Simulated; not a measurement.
```
A hypothetical structure for ZrVCu4
1.0
     0.00000    3.44519    3.44519
     3.44519    0.00000    3.44519
     3.44519    3.44519    0.00000
Zr Cu V
1 4 1
Direct
  0.50000 0.50000 0.50000
  0.87565 0.37306 0.87565
  0.87565 0.87565 0.87565
  0.87565 0.87565 0.37306
  0.37306 0.87565 0.87565
  0.25000 0.25000 0.25000
# method: DFT, PBEsol, plane-wave PAW, files of the set soft_1, scalar-relativistic, ferromagnetic start, cell and ions relaxed at zero pressure; PAW set soft_1 (and 1 further level or step)
# program: unnamed code
# settings of one run: cutoff 420 eV, 7×7×7 k-mesh, Fermi-Dirac occupations, smearing width 0.05 eV, collinear spin, PAW set soft 1, starting moments 0 0.6 0.6 0.6 0.6 2 μB
# cost: 2 runs, 50 s in all on 4 threads of AMD EPYC 7B13 (Zen 3), shared host (the runs of this entry)
# notes: The run is spin-polarised, with a total moment of 3.92 μB a cell (absolute 3.99). Bands cross the Fermi level, so it is a metal or semimetal at this level.
# space group, relaxed: F-43m
# conventional cell: a = 6.890, b = 6.890, c = 6.890 Å; α = 90.0°, β = 90.0°, γ = 90.0°
# volume per atom: 13.63 Å³ (guess 13.21)
# total moment: 3.92 μB in the cell of 6 atoms
```

[Logs are printed without paths, hosts, clocks, repeated set-up lines and the standing remarks that a program may print on its own settings, such as how far it seeks lower states.]

[Hosts, paths, dates, database ids (printed as entryN), source tags and the programs' standing remarks are cut or masked in the printed files.]
